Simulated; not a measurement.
# 1T-SnBr2 monolayer in a perpendicular field

What dipole does a perpendicular field induce in the 1T-SnBr2 monolayer, and does the gap follow? A positive field points along +c.

Calculated with an electronic-structure code; plane-wave DFT, PBE-D3(BJ), built-in PAW (set soft_1); PAW set soft_1.

## Step 1: Set-up

The cell holds 3 atoms: 2 Br and 1 Sn. Cell: a = 3.534 Å, b = 3.534 Å, c = 37.027 Å, α = 90.0°, β = 90.0°, γ = 120.0°. Vacuum lies along c.

## Step 2: Relaxation

The starting cell is a guess, so the in-plane lattice and the atoms are relaxed first, with the slab cut off from its images along the normal.

The input, input.yaml:

```yaml
crystal:
  lattice:
    - [3.534353, 0.0, 0.0]
    - [-1.7671765, 3.0608394839, 0.0]
    - [0.0, 0.0, 37.026718713]
  atoms:
    - { symbol: Br, position: [0.6666666667, 0.3333333333, 0.4591279106] }
    - { symbol: Sn, position: [0.0, 0.0, 0.5] }
    - { symbol: Br, position: [0.3333333333, 0.6666666667, 0.5408720894] }
  periodic: [true, true, false]
kpoints:
  mp_grid: { grid: [12, 12, 1] }
hamiltonian:
  xc: pbe
  dispersion: d3bj
  pseudopotentials: { kind: paw, paw: { folder: soft_1 } }
scf:
  occupations: { method: fermi_dirac, width: 0.05 }
  convergence: { dr2_threshold: 1.0e-09 }
relax:
  f_tol: 0.004
  max_steps: 90
  cell: {}
output:
  write_potential: true
  write_density: true
  volumetric_format: npy
```

On the command line:

```console
$ dft run input.yaml --threads 2 --pin off --max-ram 3072MiB --backend cpu --events-out ev --progress --plain --runs-dir out
```

Numbers of over 12 decimals in the logs are rounded to 6 here.

The log of the run:

```text
Warning: relax.cell: scf.convergence.dr2_threshold = 1e-9 eV is looser than the 1.76787349071e-10 eV advised for a relaxation that steers and ends on the stress (1e-10 eV for each atom of the cell: 3, times the square of relax.cell.stress_2d_tol = 0.05 N/m over 13.0 Å (the atoms' height at the walk's start and 5 Å past either face), 3.838e-2 GPa, over a crystal's default 0.05). What an SCF threshold leaves in a stress goes as its square root, and in the free energy as the threshold itself, and one threshold admits the most on a small cell: [figures from the program's tests cut] Set scf.convergence.dr2_threshold to 1.76787349071e-10 eV or tighter. [rest of the remark cut]
Engine: dft, aarch64-unknown-linux-gnu
Pseudopotentials: kind: paw
Pseudopotential: Br, paw, valence charge 7, recommended cutoff 420 eV (normal), soft_1/Br.paw
Pseudopotential: Sn, paw, valence charge 14, recommended cutoff 420 eV (normal), soft_1/Sn.paw
Functional definition: PBE
  parameter kappa = 0.804
  parameter beta = 0.066725
  exchange = pbe_x(kappa = kappa, mu = beta*pi^2/3)
  correlation = pbe_c(beta = beta)
Crystal: 3 atoms, lattice volume = 400.558 Å³
Basis set: ecut = 420 eV, 7749 PW (Γ), exchange–correlation on 48×48×500 points (8 copies of the dense FFT grid, shifted against one another)
Bands: 18, of which v1, the nominal top of the filled ones, is band 14 counted from 1 (13 counted from 0)
Symmetry: 12 space group operations
Space group: P-3m1 (ITA 164), of the structure as read, at distance tolerance 7.4e-5 Å
k-points: 19 of 144
Non-local potential: Br, projectors of the file, l = 0: 2, l = 1: 2, l = 2: 2
Non-local potential: Sn, projectors of the file, l = 0: 2, l = 1: 2, l = 2: 2, l = 3: 1
PAW form: soft (Blöchl's): semilocal exchange-correlation on the pseudo side does not see the compensation charge
PAW one-centre angular grid: Br, 110 points (default); XC on 64 Gauss nodes
PAW one-centre angular grid: Sn, 590 points (default); XC on 64 Gauss nodes
Initial density: superposition of atomic densities (neutral atoms: chi_scale 0, normalization atom)
Initial wavefunctions: pseudopotential atomic-orbital guess
Functional: x = pbe(κ = 0.804, μ = 0.219515), c = pbe(β = 0.066725)
iter 1 solved again at ethr=1.32e-3 eV; its pass at ethr=3.10e-3 eV (dr2=3.69e-1 eV) is discarded
SCF iter   1: F=—  HF=-11589.660259 eV  |F-HF|=—  |Δ(HF+E_count)|=         —  Δρ=8.47e-3  dr2=3.70e-1  ethr=1.32e-3  ⟨swp⟩=1.6  Hψ=4311  notcnv=0
preconditioner: auto → Resta (q_TF=auto, 1.751 Å⁻¹)  ε∞=1.6  [insulator: Δε(μ)=0.965 eV  Ē_g=9.068 eV  σ=0.050 eV  W_gap=1.00  n_scr=20 (ndim 8)  ℏωp=6.9 eV  f_vac=0.805  D(μ)=0.00/eV (n_scr^D=0)  ε∞_Penn≈1.6  vacuum switching on, ρ_ref=6.0e-3 e/Å³]
SCF iter   2: F=—  HF=-11589.558763 eV  |F-HF|=—  |Δ(HF+E_count)|=   1.01e-1  Δρ=3.46e-3  dr2=4.29e-2  ethr=1.32e-3  ⟨swp⟩=3.5  Hψ=677  notcnv=0
SCF iter   3: F=—  HF=-11589.561331 eV  |F-HF|=—  |Δ(HF+E_count)|=   2.57e-3  Δρ=1.08e-3  dr2=3.13e-3  ethr=1.53e-4  ⟨swp⟩=3.8  Hψ=811  notcnv=0
SCF iter   4: F=—  HF=-11589.562631 eV  |F-HF|=—  |Δ(HF+E_count)|=   1.30e-3  Δρ=2.22e-4  dr2=6.32e-4  ethr=1.12e-5  ⟨swp⟩=3.5  Hψ=857  notcnv=0
SCF iter   5: F=—  HF=-11589.562488 eV  |F-HF|=—  |Δ(HF+E_count)|=   1.43e-4  Δρ=6.55e-5  dr2=2.85e-5  ethr=2.26e-6  ⟨swp⟩=3.3  Hψ=620  notcnv=0
SCF iter   6: F=—  HF=-11589.562484 eV  |F-HF|=—  |Δ(HF+E_count)|=   4.13e-6  Δρ=2.65e-5  dr2=2.04e-6  ethr=1.02e-7  ⟨swp⟩=3.1  Hψ=746  notcnv=0
SCF iter   7: F=—  HF=-11589.562466 eV  |F-HF|=—  |Δ(HF+E_count)|=   1.75e-5  Δρ=5.51e-6  dr2=7.86e-8  ethr=7.28e-9  ⟨swp⟩=3.0  Hψ=703  notcnv=0
SCF iter   8: F=—  HF=-11589.562467 eV  |F-HF|=—  |Δ(HF+E_count)|=   9.94e-8  Δρ=9.29e-7  dr2=2.52e-9  ethr=2.81e-10  ⟨swp⟩=3.2  Hψ=787  notcnv=0
SCF iter   9: F=-11589.562467 eV  HF=-11589.562467 eV  |F-HF|=3.82e-11  |Δ(HF+E_count)|=   3.71e-9  Δρ=8.88e-8  dr2=5.09e-11  ethr=3.57e-12  ⟨swp⟩=13.3  Hψ=3099  notcnv=0
SCF 1 converged in 9 iterations: F = -11589.562467 eV  dr2 = 5.09e-11
  greatest PAW one-centre occupation: 0.994 electrons in one spin orbital (limit 2), on the Sn atom at site 1 (counted from 0), in its partial waves of l = 2
relax step   1: F+E_penalty+E_count = -11589.56246655 eV  Δ(F+E_penalty+E_count) = +0.000e0 eV  max|allowed force component| = 5.593e0 eV/Å  Δτ_max = 0.0000 Å  P = +28.457 N/m  Ω = 400.558 Å³  fix = [c, alpha, beta]  reactions: c +0.000 N/m  (9 SCF iters, accepted)
Crystal: 3 atoms, lattice volume = 411.177 Å³
Basis set: ecut = 420 eV, 7917 PW (Γ), exchange–correlation on 48×48×500 points (8 copies of the dense FFT grid, shifted against one another)
Initial density: handed on by an earlier stage of this run
Initial wavefunctions: those handed on with the density
iter 1 solved again at ethr=4.31e-4 eV; its pass at ethr=3.10e-3 eV (dr2=1.21e-1 eV) is discarded
SCF iter   1: F=—  HF=-11591.675636 eV  |F-HF|=—  |Δ(HF+E_count)|=         —  Δρ=2.96e-3  dr2=1.21e-1  ethr=4.31e-4  ⟨swp⟩=2.1  Hψ=2770  notcnv=0
preconditioner: auto → Resta (q_TF=auto, 1.743 Å⁻¹)  ε∞=1.5  [insulator: Δε(μ)=1.833 eV  Ē_g=10.796 eV  σ=0.050 eV  W_gap=1.00  n_scr=20 (ndim 8)  ℏωp=7.7 eV  f_vac=0.796  D(μ)=0.00/eV (n_scr^D=0)  ε∞_Penn≈1.5  vacuum switching on, ρ_ref=8.5e-3 e/Å³]
SCF iter   2: F=—  HF=-11591.653381 eV  |F-HF|=—  |Δ(HF+E_count)|=   2.23e-2  Δρ=1.25e-3  dr2=2.18e-2  ethr=4.31e-4  ⟨swp⟩=3.8  Hψ=705  notcnv=0
SCF iter   3: F=—  HF=-11591.649494 eV  |F-HF|=—  |Δ(HF+E_count)|=   3.89e-3  Δρ=7.26e-4  dr2=1.34e-3  ethr=7.78e-5  ⟨swp⟩=2.6  Hψ=687  notcnv=0
SCF iter   4: F=—  HF=-11591.650005 eV  |F-HF|=—  |Δ(HF+E_count)|=   5.11e-4  Δρ=1.54e-4  dr2=1.07e-4  ethr=4.78e-6  ⟨swp⟩=2.6  Hψ=697  notcnv=0
SCF iter   5: F=—  HF=-11591.649991 eV  |F-HF|=—  |Δ(HF+E_count)|=   1.42e-5  Δρ=3.76e-5  dr2=5.30e-6  ethr=3.83e-7  ⟨swp⟩=2.9  Hψ=685  notcnv=0
SCF iter   6: F=—  HF=-11591.650008 eV  |F-HF|=—  |Δ(HF+E_count)|=   1.71e-5  Δρ=6.75e-6  dr2=2.62e-7  ethr=1.89e-8  ⟨swp⟩=3.3  Hψ=783  notcnv=0
SCF iter   7: F=—  HF=-11591.649996 eV  |F-HF|=—  |Δ(HF+E_count)|=   1.19e-5  Δρ=1.71e-6  dr2=1.20e-8  ethr=9.36e-10  ⟨swp⟩=3.4  Hψ=770  notcnv=0
SCF iter   8: F=-11591.649996 eV  HF=-11591.649996 eV  |F-HF|=4.47e-10  |Δ(HF+E_count)|=   4.68e-9  Δρ=2.80e-7  dr2=2.30e-10  ethr=3.57e-12  ⟨swp⟩=13.2  Hψ=3102  notcnv=0
SCF 2 converged in 8 iterations: F = -11591.649996 eV  dr2 = 2.30e-10
  greatest PAW one-centre occupation: 0.993 electrons in one spin orbital (limit 2), on the Sn atom at site 1 (counted from 0), in its partial waves of l = 2
[...]
[... from here on, the SCF cycles and remarks between the steps are left out ...]
relax step   4: F+E_penalty+E_count = -11593.28367029 eV  Δ(F+E_penalty+E_count) = -3.430e-1 eV  max|allowed force component| = 2.080e-1 eV/Å  Δτ_max = 0.0077 Å  P = +3.339 N/m  Ω = 482.827 Å³  energy of the carried Pulay correction = -9.578e-4 eV  fix = [c, alpha, beta]  reactions: c +0.000 N/m  (8 SCF iters, accepted)
relax step   5: F+E_penalty+E_count = -11593.43968570 eV  Δ(F+E_penalty+E_count) = -1.560e-1 eV  max|allowed force component| = 3.736e-2 eV/Å  Δτ_max = 0.0481 Å  P = +1.181 N/m  Ω = 526.749 Å³  energy of the carried Pulay correction = -1.400e-3 eV  fix = [c, alpha, beta]  reactions: c +0.000 N/m  (8 SCF iters, accepted)
relax step   6: F+E_penalty+E_count = -11593.48137559 eV  Δ(F+E_penalty+E_count) = -4.169e-2 eV  max|allowed force component| = 1.004e-1 eV/Å  Δτ_max = 0.0636 Å  P = -0.106 N/m  Ω = 563.935 Å³  energy of the carried Pulay correction = -1.744e-3 eV  fix = [c, alpha, beta]  reactions: c -0.000 N/m  (7 SCF iters, accepted)
relax step   7: F+E_penalty+E_count = -11593.48338534 eV  Δ(F+E_penalty+E_count) = -2.010e-3 eV  max|allowed force component| = 6.307e-2 eV/Å  Δτ_max = 0.0172 Å  P = -0.129 N/m  Ω = 567.840 Å³  energy of the carried Pulay correction = -1.779e-3 eV  fix = [c, alpha, beta]  reactions: c -0.000 N/m  (6 SCF iters, accepted)
relax step   8: F+E_penalty+E_count = -11593.48436483 eV  Δ(F+E_penalty+E_count) = -9.795e-4 eV  max|allowed force component| = 2.852e-3 eV/Å  Δτ_max = 0.0157 Å  P = +0.007 N/m  Ω = 568.349 Å³  energy of the carried Pulay correction = -1.783e-3 eV  fix = [c, alpha, beta]  reactions: c +0.000 N/m  (7 SCF iters, accepted)
relax step   9: F+E_penalty+E_count = -11593.51632789 eV  Δ(F+E_penalty+E_count) = -3.196e-2 eV  max|allowed force component| = 2.690e-3 eV/Å  Δτ_max = 0.0000 Å  P = +0.469 N/m  Ω = 568.349 Å³  fix = [c, alpha, beta]  reactions: c +0.000 N/m  stress off target by 4.69e-1 N/m on what of the cell is left free  SCF on the basis re-selected at this cell (its energy is not comparable with the rows above)  (7 SCF iters)
relax step  10: F+E_penalty+E_count = -11593.52450741 eV  Δ(F+E_penalty+E_count) = -8.180e-3 eV  max|allowed force component| = 1.744e-2 eV/Å  Δτ_max = 0.0290 Å  P = +0.132 N/m  Ω = 583.705 Å³  energy of the carried Pulay correction = -1.212e-4 eV  fix = [c, alpha, beta]  reactions: c +0.000 N/m  (7 SCF iters, accepted)
relax step  11: F+E_penalty+E_count = -11593.52592567 eV  Δ(F+E_penalty+E_count) = -1.418e-3 eV  max|allowed force component| = 1.904e-3 eV/Å  Δτ_max = 0.0237 Å  P = +0.004 N/m  Ω = 592.983 Å³  energy of the carried Pulay correction = -2.091e-4 eV  fix = [c, alpha, beta]  reactions: c +0.000 N/m  (7 SCF iters, accepted)
iter 1 solved again at ethr=2.19e-6 eV; its pass at ethr=3.10e-3 eV (dr2=6.13e-4 eV) is discarded
SCF iter   1: F=—  HF=-11593.526060 eV  |F-HF|=—  |Δ(HF+E_count)|=         —  Δρ=1.55e-5  dr2=1.37e-7  ethr=2.19e-6  ⟨swp⟩=4.2  Hψ=4027  notcnv=0
eigensolver tolerance schedule: the retry pair's looser diagonalisation over-reported the residual by 4487.50 of it (diagonalisation noise at an unbounded share of the residual, at the tolerance the schedule requests for it); recorded, not acted on — ethr = c·dr2/N_el stays at c = 1.0e-1
preconditioner: auto → Resta (q_TF=auto, 1.640 Å⁻¹)  ε∞=1.5  [insulator: Δε(μ)=2.271 eV  Ē_g=9.480 eV  σ=0.050 eV  W_gap=1.00  n_scr=18 (ndim 8)  ℏωp=6.5 eV  f_vac=0.803  D(μ)=0.00/eV (n_scr^D=0)  ε∞_Penn≈1.5  vacuum switching on, ρ_ref=6.5e-3 e/Å³]
SCF iter   2: F=—  HF=-11593.526034 eV  |F-HF|=—  |Δ(HF+E_count)|=   2.57e-5  Δρ=7.50e-6  dr2=3.68e-8  ethr=4.88e-10  ⟨swp⟩=5.1  Hψ=1233  notcnv=0
SCF iter   3: F=—  HF=-11593.526081 eV  |F-HF|=—  |Δ(HF+E_count)|=   4.71e-5  Δρ=3.36e-6  dr2=6.79e-9  ethr=1.32e-10  ⟨swp⟩=3.2  Hψ=724  notcnv=0
SCF iter   4: F=—  HF=-11593.526102 eV  |F-HF|=—  |Δ(HF+E_count)|=   2.06e-5  Δρ=4.99e-7  dr2=2.22e-9  ethr=2.42e-11  ⟨swp⟩=2.9  Hψ=586  notcnv=0
SCF iter   5: F=-11593.526103 eV  HF=-11593.526103 eV  |F-HF|=1.01e-8  |Δ(HF+E_count)|=   9.60e-7  Δρ=8.03e-8  dr2=1.77e-11  ethr=3.57e-12  ⟨swp⟩=17.0  Hψ=2918  notcnv=0
SCF 12 converged in 5 iterations: F = -11593.526103 eV  dr2 = 1.77e-11
relax step  12: F+E_penalty+E_count = -11593.52610277 eV  Δ(F+E_penalty+E_count) = -1.771e-4 eV  max|allowed force component| = 1.912e-3 eV/Å  Δτ_max = 0.0000 Å  P = +0.002 N/m  Ω = 592.983 Å³  fix = [c, alpha, beta]  reactions: c +0.000 N/m  stress off target by 2.16e-3 N/m on what of the cell is left free  SCF on the basis re-selected at this cell (its energy is not comparable with the rows above)  (5 SCF iters)
basis re-selected at this cell: Δ(F+E_penalty+E_count) = -1.771e-4 eV, ΔP = -0.001 N/m vs the last step (what re-selecting the basis moved, of the pressure what is left beyond the Pulay correction that the steps carried, after the strain that the cell walked since its last selection, with what the two solves' SCF thresholds leave and, on support functions, any second-order correction that the steps lacked; it is no m [...]
WARN: The output density's exchange-correlation potential varies sharply where the density is thin. Do not read a vacuum level from v_tot or v_xc, or from such a field of the output density. On a cell that repeats whose density bears no net charge and no dipole along the vacuum's axis use v_es (v_loc + v_h of the components); under efield.dipole_correction with no amplitude use v_es + v_field, which holds any externa [...]
SCF converged after 5 iterations
Free energy (F): -11593.526103 eV
Harris-Foulkes:  -11593.526103 eV  (|F-HF|=1.01e-8)
Internal energy: -11593.526103 eV  (E = F + TS)
E sigma→0 (E₀):  -11593.526103 eV
Fermi energy:    -5.254376 eV
--- Per-component energies (eV) ---
  E_band       = -476.514426
  E_kinetic    = 426.996097
  E_local      = -35990.962154  (includes V_loc(G=0)·N_el)
  E_nonlocal   = 248.218883
  E_hartree    = 17732.592509
  E_xc         = -518.428217
  E_vxc        = -295.902723  (∫ρ·V_xc dr)
  E_paw        = -8994.387292  (= ΣΔE_a)
  E_vpaw       = -330.050265  (= ΣTr[D̂ρ^β])
  E_aug_tail   = 0.000290  (compensation charges beyond the density's cutoff)
  E_ewald      = 15502.959930
  E_disp       = -0.516148  (pairwise vdW)
  E_smearing   = -0.000000  (= −TS)
  E_closure    = -0.000000  (closes the sum)
  Σ components = -11593.526103   (vs F -11593.526103, Δ=0.00e0)
--- Forces (eV/Å), atoms counted from 1 ---
  atom   1  Br    -0.00000000     0.00000000     0.00191204
  atom   2  Sn     0.00000000    -0.00000000     0.00000000
  atom   3  Br     0.00000000    -0.00000000    -0.00191204
  max |Σ_I F_I| component: 4.34e-19 eV/Å
--- 2D stress c σ (N/m, compression-positive) ---
        0.002161       0.000000       0.000000
        0.000000       0.002161       0.000000
        0.000000       0.000000       0.000000
  P = ½ c Tr σ = 0.0022 N/m
--- Band table (eV; the first three rows and the last of 19) ---
  k-point 0: bands = [... 10 lower, -8.0317, -7.9004, -7.9004, -6.9171, -4.2066, -2.7158, -2.7158, -0.5309]
  k-point 1: bands = [... 10 lower, -8.1135, -8.0102, -7.8607, -6.7636, -3.9970, -2.8291, -2.6568, -0.4019]
  k-point 2: bands = [... 10 lower, -8.3141, -8.0735, -7.8439, -6.5663, -3.6109, -2.8901, -2.5117, -0.2254]
  k-point 18: bands = [... 10 lower, -9.2358, -8.0816, -8.0816, -6.4779, -2.5330, -2.5330, -1.8447, 1.2777]
--- Relaxed structure (10 steps of the walk, 10 accepted, 2 SCFs on fresh bases) ---
  F+E_penalty+E_count = -11593.52610277 eV   max|allowed force component| = 1.912e-3 eV/Å   (the final SCF, on the basis selected at the relaxed cell)
  cell:  # Å, volume = 592.9826 Å³
    - [4.300293, 0.0, 0]
    - [-2.150147, 3.724163, 0]
    - [0, 0, 37.026718713]
  atoms:
    - { symbol: Br, position: [0.666667, 0.333333, 0.454126] }
    - { symbol: Sn, position: [0, 0, 0.500000] }
    - { symbol: Br, position: [0.333333, 0.666667, 0.545874] }
```

Run time: 62 s. Hardware: 2 threads of Arm Neoverse V1, shared host; peak memory 0.74 GiB.

Step by step:

```
step  energy less that of the first step (eV)  largest force component (eV/Å)  volume (Å³)
   1                                   0.0000                          5.5926       400.56
   2                                  -2.0875                          3.1370       411.18
   3                                  -3.3782                          0.7769       440.94
   4                                  -3.7212                          0.2080       482.83
   5                                  -3.8772                          0.0374       526.75
   6                                  -3.9189                          0.1004       563.93
   7                                  -3.9209                          0.0631       567.84
   8                                  -3.9219                          0.0029       568.35
  9*                                  -3.9539                          0.0027       568.35
  10                                  -3.9620                          0.0174       583.70
  11                                  -3.9635                          0.0019       592.98
 12*                                  -3.9636                          0.0019       592.98
```

Relaxation steps marked * repeat the geometry before them on a plane-wave basis chosen anew for their cell, so energy and pressure can jump there.

Forces are held to the 12 operations that the run works with; a distortion that breaks them can't arise in this run.

```
cell as run  before  after   change
      a (Å)   3.534  4.300  +21.7 %
      b (Å)   3.534  4.300  +21.7 %
```

The atoms that moved most (Å, along periodic axes as changes of fractional coordinates times the final cell, across vacuum about the mean position):

```
atom     dx     dy      dz  length
 Br1  0.000  0.000  -0.185   0.185
 Br3  0.000  0.000   0.185   0.185
```

The relaxed structure:

```xyz
3
Lattice="4.3003 0.0000 0.0000 -2.1501 3.7242 0.0000 0.0000 0.0000 37.0267" Properties=species:S:1:pos:R:3
Br    2.1501    1.2414   16.8148
Sn    0.0000    0.0000   18.5134
Br    0.0000    2.4828   20.2119
```

This step gave:

* gap on the k-mesh: 2.271 eV

The lattice constant a goes from 3.534 to 4.300 Å.

(Continued in part 2 of 3.)

[Logs are printed without paths, hosts, clocks, repeated set-up lines and the standing remarks that a program may print on its own settings, such as how far it seeks lower states.]

[Hosts, paths, dates, database ids (printed as entryN), source tags and the programs' standing remarks are cut or masked in the printed files.]

[Maps of the electrostatic potential energy from the program leave out the sawtooth potential of an applied field or a dipole correction, so their vacuum need not be flat; planar profiles and work functions include it.]
